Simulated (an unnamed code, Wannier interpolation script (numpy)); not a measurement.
**1T SbSI monolayer: topological class of the filled bands**

Aim: the topological invariants of the filled bands of 1T SbSI monolayer with spin–orbit coupling.

Method: PBE, plane waves, spinors with spin–orbit coupling, in the unnamed code.

Most raw output is cut from this account.

### 1. The starting structure

The cell holds 3 atoms: 1 Sb, 1 S and 1 I. Its edges and angles: a = 3.581 Å, b = 3.581 Å, c = 15.980 Å, α = 90.0°, β = 90.0°, γ = 120.0°. own sheet built from covalent radii, 13 A of vacuum; start for a relaxation. Vacuum lies along c.

 

### 2. Coarse relaxation

The built sheet is only a guess, so atoms and in-plane cell are relaxed first, cheaply: no spin–orbit coupling and a coarse mesh. The height of the cell is held.

File input.yaml:

```yaml
crystal:
  lattice:
    - [3.58092, 0.0, 0.0]
    - [-1.79046, 3.101168, 0.0]
    - [0.0, 0.0, 15.98]
  atoms:
    - { symbol: Sb, position: [0.0, 0.0, 0.51194841] }
    - { symbol: S, position: [0.33333333, 0.66666667, 0.5871337] }
    - { symbol: I, position: [0.66666667, 0.33333333, 0.40091789] }
kpoints:
  mp_grid: { grid: [6, 6, 1] }
scf:
  occupations: { method: fermi_dirac, width: 0.05 }
  max_iter: 100
  lower_state_search: "off"
hamiltonian:
  xc: pbe
  pseudopotentials: { kind: paw, paw: { folder: soft_1 } }
relax:
  adjacent_minimum: "off"
  f_tol: 0.05
  max_steps: 40
  cell: { fix: [c, alpha, beta] }
```

Command:

```bash
dft run input.yaml --threads 4 --pin off --max-ram 10240MiB --backend cpu --events-out ev --progress --plain --runs-dir out
```

Run time: 6.8 s. Hardware: 4 threads of Intel Xeon Platinum 8375C at 2.90GHz (Ice Lake), shared host; peak memory 0.57 GiB.

Relaxation path:

```tsv
step	energy less that of the first step (eV)	largest force component (eV/Å)	pressure (GPa)	volume (Å³)
1	0.0000	5.4931	15.09	177.46
2	-1.7383	2.7316	8.64	184.61
3	-2.7200	0.8614	3.24	202.66
4	-2.9773	0.3000	0.94	221.53
5	-3.0063	0.0572	0.14	228.23
6	-3.0071	0.0086	0.00	229.55
7*	-3.0175	0.0084	0.08	229.55
8	-3.0180	0.0128	0.02	231.13
9*	-3.0180	0.0128	0.02	231.13
```

Relaxation steps marked * repeat the geometry before them on a plane-wave basis chosen anew for their cell, so energy and pressure can jump there.

Forces are held to the 6 operations that the run works with; a distortion that breaks them can't arise in this run.

```tsv
cell as run	before	after	change
a (Å)	3.581	4.087	+14.1 %
b (Å)	3.581	4.087	+14.1 %
```

The atoms that moved most (Å, along periodic axes as changes of fractional coordinates times the final cell, across vacuum about the mean position):

```tsv
atom	dx	dy	dz	length
I3	0.000	0.000	-0.280	0.280
S2	0.000	0.000	0.193	0.193
Sb1	0.000	0.000	0.087	0.087
```

The relaxed structure:

```xyz
3
Lattice="4.0867 0.0000 0.0000 -2.0434 3.5392 0.0000 0.0000 0.0000 15.9800" Properties=species:S:1:pos:R:3
Sb    0.0000    0.0000    8.2676
S     0.0000    2.3595    9.5758
I     2.0434    1.1797    6.1267
```

### 3. Relaxation

A finer mesh and a tighter force limit carry the relaxation on; a new start also renews the basis for the changed cell.

input.yaml, the sections that differ from step 2:

```yaml
crystal:
  lattice:
    - [4.0867072226, 0.0, 0.0]
    - [-2.0433536113, 3.5391922726, 0.0]
    - [0.0, 0.0, 15.98]
  atoms:
    - { symbol: Sb, position: [0.0, 0.0, 0.5173700605] }
    - { symbol: S, position: [0.3333333333, 0.6666666667, 0.5992334914] }
    - { symbol: I, position: [0.6666666667, 0.3333333333, 0.3833964481] }
kpoints:
  mp_grid: { grid: [7, 7, 1] }
relax:
  adjacent_minimum: "off"
  f_tol: 0.01
  max_steps: 60
  cell: { fix: [c, alpha, beta] }
# scf, hamiltonian: as in step 2
```

Elapsed: 2 s, on 4 threads; peak memory 0.55 GiB.

Little changed from the start: no atom moved by 0.005 Å and no cell edge by 0.1 %.

### 4. The state with spin–orbit coupling, the unnamed code

Spin–orbit coupling can change the order of the bands, so the run uses two-component states.

File input.yaml:

```yaml
crystal:
  lattice:
    - [4.0867072226, 0.0, 0.0]
    - [-2.0433536113, 3.5391922726, 0.0]
    - [0.0, 0.0, 15.98]
  atoms:
    - { symbol: Sb, position: [0.0, 0.0, 0.5173700605] }
    - { symbol: S, position: [0.3333333333, 0.6666666667, 0.5992334914] }
    - { symbol: I, position: [0.6666666667, 0.3333333333, 0.3833964481] }
kpoints:
  mp_grid: { grid: [6, 6, 1] }
  band_path:
    path:
      - [0.0, 0.0, 0.0]
      - [0.5, 0.0, 0.0]
      - [0.3333333333, 0.3333333333, 0.0]
      - [0.0, 0.0, 0.0]
    npoints: 15
scf:
  occupations: { method: fermi_dirac, width: 0.05 }
  n_extra_bands: 8
  max_iter: 120
  lower_state_search: "off"
hamiltonian:
  xc: pbe
  pseudopotentials: { kind: paw_fr, paw: { folder: soft_1 } }
magnetization:
  noncollinear: true
  spin_orbit: true
output:
  write_bands: true
  eigenvalues: true
checkpoint:
  write: ck
```

Wall time 12 s (4 threads); peak memory 1.1 GiB.

This step gave:

```
Fermi energy                      : -0.1412 eV
gap, the smaller of mesh and path : 1.256 eV
```

The run, held to time reversal, converged; its Fermi energy lies at -0.14 eV on this program's zero.

### 5. Topological invariants

The run restarts from the converged density, follows the filled states over planes of the zone, and reads parities where the symmetry of the state allows it.

input.yaml, the sections that differ from step 4:

```yaml
kpoints:
  mp_grid: { grid: [6, 6, 1] }
checkpoint:
  read: ck
output:
  topological_invariants: true
# crystal, scf, hamiltonian, magnetization: as in step 4
```

Run time: 11 s. Hardware: 4 threads; peak memory 1.1 GiB; 39 s of CPU time.

Planes of the zone:

```tsv
normal	place	result
b3	centre	ν = 0
```

The Z₂ index is 0: no edge states are protected by time reversal.

### 6. Outcome

* direct gap between filled and empty bands: open
* Z₂ index of the sheet: 0

**Reading.** The Z₂ index is 0: no edge states are protected by time reversal.

[Logs and program files are shortened in this print: banners, set-up blocks, solver, clock and traceback lines can be left out without a mark of their own.]

[Logs are printed without paths, hosts, clocks, repeated set-up lines and the standing remarks that a program may print on its own settings, such as how far it seeks lower states.]

[Hosts, paths, dates, database ids (printed as entryN), source tags and the programs' standing remarks are cut or masked in the printed files.]

[Where a cell is said to come from a database of computed structures, the database is the Materials Project.]

[Lattice constants of own cells that a recipe calls measured were typed without a cited source.]
